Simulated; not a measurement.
# I(V) of Al(111) + 1 layer Pd(111) / 5.0 Å vacuum / Al(111), part 2 of 2

What do a few layers of another metal do to the tunnel current? Case: Al(111) + 1 layer Pd(111) / 5.0 Å vacuum / Al(111).

unnamed code; plane-wave DFT, PBE, PAW files; density and current solved under bias between two reservoirs (Landauer), atoms on ideal sites; PAW set soft_1 (the session's first sound run).

So far. Step 2 (The bias sweep): The biased cycles converged, and the potential of a lead differs from one period to the next by at most 20 meV, within some hundredths of an eV as wanted.

## 4. The same junction, with changed settings: output.current_voltage.bias = [0.1, 0.8, 2.0]

A repeat with a changed input, to see how far the result depends on it.

This step: plane-wave DFT, PBE, PAW files; density and current solved under bias between two reservoirs (Landauer), atoms on ideal sites; changed: output.current_voltage.bias = [0.1, 0.8, 2.0]; PAW set soft_1.

input.yaml reads:

```yaml
crystal:
  lattice:
    - [2.862347037, 0.0, 0.0]
    - [-1.4311735185, 2.4788652485, 0.0]
    - [0.0, 0.0, 67.9473313164]
  atoms:
    - { symbol: Al, position: [0.0, 0.0, 0.1030209703] }
    - { symbol: Al, position: [0.3333333333, 0.6666666667, 0.1374166783] }
    - { symbol: Al, position: [0.6666666667, 0.3333333333, 0.1718123863] }
    - { symbol: Al, position: [0.0, 0.0, 0.2062080944] }
    - { symbol: Al, position: [0.3333333333, 0.6666666667, 0.2406038024] }
    - { symbol: Al, position: [0.6666666667, 0.3333333333, 0.2749995104] }
    - { symbol: Al, position: [0.0, 0.0, 0.3093952184] }
    - { symbol: Al, position: [0.3333333333, 0.6666666667, 0.3437909265] }
    - { symbol: Al, position: [0.6666666667, 0.3333333333, 0.3781866345] }
    - { symbol: Al, position: [0.0, 0.0, 0.4125823425] }
    - { symbol: Al, position: [0.3333333333, 0.6666666667, 0.4469780505] }
    - { symbol: Pd, position: [0.6666666667, 0.3333333333, 0.4794355421] }
    - { symbol: Al, position: [0.3333333333, 0.6666666667, 0.5530219495] }
    - { symbol: Al, position: [0.6666666667, 0.3333333333, 0.5874176575] }
    - { symbol: Al, position: [0.0, 0.0, 0.6218133655] }
    - { symbol: Al, position: [0.3333333333, 0.6666666667, 0.6562090735] }
    - { symbol: Al, position: [0.6666666667, 0.3333333333, 0.6906047816] }
    - { symbol: Al, position: [0.0, 0.0, 0.7250004896] }
    - { symbol: Al, position: [0.3333333333, 0.6666666667, 0.7593961976] }
    - { symbol: Al, position: [0.6666666667, 0.3333333333, 0.7937919056] }
    - { symbol: Al, position: [0.0, 0.0, 0.8281876137] }
    - { symbol: Al, position: [0.3333333333, 0.6666666667, 0.8625833217] }
    - { symbol: Al, position: [0.6666666667, 0.3333333333, 0.8969790297] }
kpoints:
  mp_grid: { grid: [8, 8, 1] }
hamiltonian:
  xc: pbe
  pseudopotentials: { kind: paw, paw: { folder: soft_1 } }
scf:
  occupations: { method: fermi_dirac, width: 0.1 }
  max_iter: 80
output:
  current_voltage:
    leads: [[4, 5], [16, 17]]
    bias: [0.1, 0.8, 2.0]
    kmesh: [18, 18]
    de: 0.036
    electrode_ends: [11, 12]
  write_potential: true
  write_density: true
  volumetric_format: npy
```

Launch:

```bash
$ dft run input.yaml --threads 4 --pin off --max-ram 15360MiB --backend cpu --events-out ev --progress --plain --runs-dir out
```

Numbers of over 12 decimals in the logs are rounded to 6 here.

What it wrote:

```text
[...]
Crystal: 23 atoms, lattice volume = 482.112 Å³
Basis set: ecut = 420 eV, 9467 PW (Γ)
Bands: 65, of which v1, the nominal top of the filled ones, is band 42 counted from 1 (41 counted from 0)
Symmetry: 6 space group operations
[...]
k-points: 10 of 64 (time reversal used)
[...]
SCF iter   1: F=—  HF=-18811.784951 eV  |F-HF|=—  |Δ(HF+E_count)|=         —  Δρ=1.59e-1  dr2=3.18e3  ethr=3.10e-3  ⟨swp⟩=12.2  Hψ=4150  notcnv=0  defer=12
[...]
SCF iter  14: F=-18797.176296 eV  HF=-18797.176296 eV  |F-HF|=3.12e-8  |Δ(HF+E_count)|=   1.27e-8  Δρ=6.76e-7  dr2=3.19e-8  ethr=1.19e-10  ⟨swp⟩=65.8  Hψ=5212  notcnv=0
SCF 1 converged in 14 iterations: F = -18797.176296 eV  dr2 = 3.19e-8
[...]
bias +0 V, iteration  1: dr2 2.44e-1 eV, mean Fermi level 5.6841 eV
bias +0 V, iteration  2: dr2 2.87e-3 eV, mean Fermi level 5.6827 eV
bias +0 V, iteration  3: dr2 4.85e-5 eV, mean Fermi level 5.6824 eV
bias +0 V, iteration  4: dr2 7.56e-6 eV, mean Fermi level 5.6824 eV
bias +0 V, iteration  5: dr2 9.38e-7 eV, mean Fermi level 5.6823 eV
bias +0 V, iteration  6: dr2 1.16e-7 eV, mean Fermi level 5.6823 eV
bias +0 V, iteration  7: dr2 7.91e-9 eV, mean Fermi level 5.6823 eV
bias +0.1 V, iteration  1: dr2 5.62e0 eV, mean Fermi level 5.6773 eV
bias +0.1 V, iteration  2: dr2 6.36e-1 eV, mean Fermi level 5.6795 eV
bias +0.1 V, iteration  3: dr2 3.21e-2 eV, mean Fermi level 5.6807 eV
bias +0.1 V, iteration  4: dr2 4.02e-4 eV, mean Fermi level 5.6811 eV
bias +0.1 V, iteration  5: dr2 2.38e-6 eV, mean Fermi level 5.6812 eV
bias +0.1 V, iteration  6: dr2 9.71e-7 eV, mean Fermi level 5.6812 eV
bias +0.1 V, iteration  7: dr2 2.02e-7 eV, mean Fermi level 5.6811 eV
bias +0.1 V, iteration  8: dr2 2.88e-7 eV, mean Fermi level 5.6811 eV
bias +0.1 V, iteration  9: dr2 2.17e-9 eV, mean Fermi level 5.6811 eV
bias +0.8 V, iteration  1: dr2 2.05e2 eV, mean Fermi level 5.6664 eV
bias +0.8 V, iteration  2: dr2 6.78e0 eV, mean Fermi level 5.6647 eV
bias +0.8 V, iteration  3: dr2 7.52e-2 eV, mean Fermi level 5.6680 eV
bias +0.8 V, iteration  4: dr2 3.65e-3 eV, mean Fermi level 5.6718 eV
bias +0.8 V, iteration  5: dr2 5.53e-4 eV, mean Fermi level 5.6722 eV
bias +0.8 V, iteration  6: dr2 1.03e-5 eV, mean Fermi level 5.6724 eV
bias +0.8 V, iteration  7: dr2 3.83e-6 eV, mean Fermi level 5.6725 eV
bias +0.8 V, iteration  8: dr2 1.14e-6 eV, mean Fermi level 5.6725 eV
bias +0.8 V, iteration  9: dr2 7.19e-8 eV, mean Fermi level 5.6725 eV
bias +2 V, iteration  1: dr2 9.26e1 eV, mean Fermi level 5.6576 eV
bias +2 V, iteration  2: dr2 1.12e1 eV, mean Fermi level 5.6476 eV
bias +2 V, iteration  3: dr2 8.83e-1 eV, mean Fermi level 5.6541 eV
bias +2 V, iteration  4: dr2 1.65e-2 eV, mean Fermi level 5.6558 eV
bias +2 V, iteration  5: dr2 8.43e-4 eV, mean Fermi level 5.6567 eV
bias +2 V, iteration  6: dr2 8.40e-5 eV, mean Fermi level 5.6575 eV
bias +2 V, iteration  7: dr2 1.05e-5 eV, mean Fermi level 5.6574 eV
bias +2 V, iteration  8: dr2 1.66e-6 eV, mean Fermi level 5.6574 eV
bias +2 V, iteration  9: dr2 1.22e-7 eV, mean Fermi level 5.6574 eV
bias +2 V, iteration 10: dr2 1.22e-8 eV, mean Fermi level 5.6574 eV
transmission: 126 of 1184 steps passed
transmission: 238 of 1184 steps passed
[...]
transmission: 1184 of 1184 steps passed
[...]
SCF converged after 14 iterations
Free energy (F): -18797.176296 eV
[...]
Internal energy: -18796.833618 eV  (E = F + TS)
E sigma→0 (E₀):  -18797.004957 eV
Entropy (-TS):   -0.342678 eV (-14.899 meV/atom)
Fermi energy:    5.677861 eV
[...]
--- Band table (eV; the first three rows and the last of 10) ---
  k-point 0: bands = [... 38 lower, 5.3411, 5.6691, 6.5991, 6.8324, 7.8565, 8.0747, 9.0069, 9.1192, ... 19 higher]
  k-point 1: bands = [... 38 lower, 5.7034, 6.1271, 6.9546, 7.2289, 8.1919, 8.4326, 9.3303, 9.4707, ... 19 higher]
  k-point 2: bands = [... 38 lower, 6.6085, 7.0005, 7.4604, 7.6004, 7.8924, 7.9911, 8.1760, 8.2079, ... 19 higher]
  k-point 9: bands = [... 38 lower, 4.4763, 4.5936, 4.6057, 4.6439, 4.7722, 4.8458, 4.8624, 5.0587, ... 19 higher]
--- Current–voltage curve ---
[...]
electrodes : end at 32.58 and 37.58 Å
  density    : 105 bands, filled at a thermal energy of 1.000e-1 eV; current at 300 K
[...]
+2     9.5220e-6           9.7309e-6            9.5312e-6       2.4667e-9     +1.941           3.06e-2           17.6   10
  At 0 V the conductance is 5.3890e-6 S, 7.5951e13 S/m².
```

The job ended after 4.1 min (4 threads of Arm Neoverse V1, shared host; peak memory 1.5 GiB; 15 min of CPU time).

This step gave:

| Item | Value |
| --- | --- |
| current at 0.1 V | 5.36e-7 A |
| voltage drop at 0.1 V | 0.09650 V |
| current at 0.8 V | 3.91e-6 A |
| voltage drop at 0.8 V | 0.7767 V |
| current at 2 V | 9.52e-6 A |
| voltage drop at 2 V | 1.941 V |
| I/V at the lowest positive bias, per cell | 0.06919 G₀ |

Cell area 7.095 Å². The current through one cell, I by bias:

```
bias (V)  current through one cell, I (μA)
   0.000                                 0
   0.100                             0.536
   0.800                              3.91
   2.000                              9.52
```

Curves for up to five of the biases; the window between the two Fermi levels is ±V/2. The transmission per spin, zone mean by energy, zero at the mean Fermi level; read off at these points:

```csv
energy (eV),0 V,0.1 V,0.8 V,2 V
-1.2,-,-,-,0.0339
-1.1,-,-,-,0.0389
-1.0,-,-,-,0.0348
-0.9,-,-,-,0.0359
-0.8,-,-,-,0.0442
-0.7,-,-,-,0.0401
-0.6,-,-,0.0314,0.0328
-0.5,-,-,0.0346,0.0394
-0.4,-,-,0.0390,0.0252
-0.3,-,0.0529,0.0505,0.0341
-0.2,0.0585,0.0576,0.0518,0.0409
-0.1,0.0640,0.0626,0.0572,0.0455
0.0,0.0689,0.0683,0.0615,0.0500
0.1,0.0766,0.0755,0.0674,0.0571
0.2,0.0795,0.0789,0.0729,0.0700
0.3,-,0.0841,0.0791,0.0727
0.4,-,-,0.0852,0.0779
0.5,-,-,0.0915,0.0827
0.6,-,-,0.0968,0.0897
0.7,-,-,-,0.0963
0.8,-,-,-,0.103
0.9,-,-,-,0.110
1.0,-,-,-,0.119
1.1,-,-,-,0.124
1.2,-,-,-,0.131
```

Table of open channels of the leads at 0 V, zone mean by energy, zero at the Fermi level:

| energy (eV) | channels left | channels right |
| --- | --- | --- |
| -0.288 | 1.24 | 1.24 |
| -0.252 | 1.28 | 1.28 |
| -0.216 | 1.28 | 1.28 |
| -0.180 | 1.32 | 1.32 |
| -0.144 | 1.35 | 1.35 |
| -0.108 | 1.32 | 1.32 |
| -0.072 | 1.32 | 1.32 |
| -0.036 | 1.30 | 1.30 |
| 0.000 | 1.34 | 1.34 |
| 0.036 | 1.37 | 1.37 |
| 0.072 | 1.37 | 1.37 |
| 0.108 | 1.37 | 1.37 |
| 0.144 | 1.37 | 1.37 |
| 0.180 | 1.30 | 1.30 |
| 0.216 | 1.37 | 1.37 |
| 0.252 | 1.37 | 1.37 |
| 0.288 | 1.43 | 1.43 |

The Hartree potential energy less that at 0 V, planar mean by z:

```
z (Å)  0.1 V (eV)  0.8 V (eV)  2 V (eV)
    2      0.0156       0.126     0.341
    4      0.0357       0.282     0.726
    6      0.0493       0.391     0.982
    8      0.0493       0.391     0.979
   10      0.0492       0.390     0.978
   12      0.0489       0.389     0.975
   14      0.0485       0.387     0.970
   16      0.0483       0.386     0.967
   18      0.0480       0.383     0.960
   20      0.0475       0.381     0.951
   22      0.0472       0.379     0.943
   24      0.0473       0.380     0.950
   26      0.0472       0.379     0.947
   28      0.0474       0.379     0.950
   30      0.0480       0.383     0.964
   32      0.0462       0.367     0.812
   34      0.0360       0.293     0.653
   36     -0.0373      -0.296    -0.723
   38     -0.0495      -0.397    -0.992
   40     -0.0495      -0.398    -0.993
   42     -0.0495      -0.400    -0.997
   44     -0.0496      -0.401     -1.00
   46     -0.0491      -0.397    -0.992
   48     -0.0486      -0.392    -0.981
   50     -0.0493      -0.396    -0.993
   52     -0.0505      -0.403     -1.01
   54     -0.0516      -0.410     -1.02
   56     -0.0510      -0.408     -1.02
   58     -0.0505      -0.406     -1.02
   60     -0.0512      -0.406     -1.02
   62     -0.0519      -0.411     -1.03
   64     -0.0426      -0.333    -0.805
   66     -0.0240      -0.184    -0.425
```

The currents are 5.36e-7 A at 0.1 V, 3.91e-6 A at 0.8 V and 9.52e-6 A at 2 V.

## 5. Outcome

* conductance at 0 V: 7.6e13 S/m²
* current density at -1 V: -8.21e13 A/m²
* current density at -0.5 V: -3.99e13 A/m²
* current density at 0.5 V: 3.57e13 A/m²
* current density at 1 V: 6.65e13 A/m²
* voltage drop at 1 V: 0.971 V

**Reading.** The junction passes 6.7e13 A/m² at 1 V and has a conductance of 7.6e13 S/m² at 0 V. With 0.070 G0 per surface cell the junction lies between tunnelling and contact. 97.1 % of the bias falls between the cuts in the two leads at 1 V, the rest at the reservoirs. From 0.5 to 1 V in size, I/V changes by a factor of 0.93 on the positive branch (near linear) and 1.0 on the negative one (near linear). At ±1 V the current is 1.2 times larger when the upper lead has the higher Fermi level, and the half mesh gives the same sense (1.2). On every other k-point the current differs by up to 1.7 % (at 0.5 V), a sign, though no proof, that the mesh serves. Pd(111) is stretched by 4.1 % in plane to fit Al(111).

[Logs are printed without paths, hosts, clocks, repeated set-up lines and the standing remarks that a program may print on its own settings, such as how far it seeks lower states.]

[Hosts, paths, dates, database ids (printed as entryN), source tags and the programs' standing remarks are cut or masked in the printed files.]
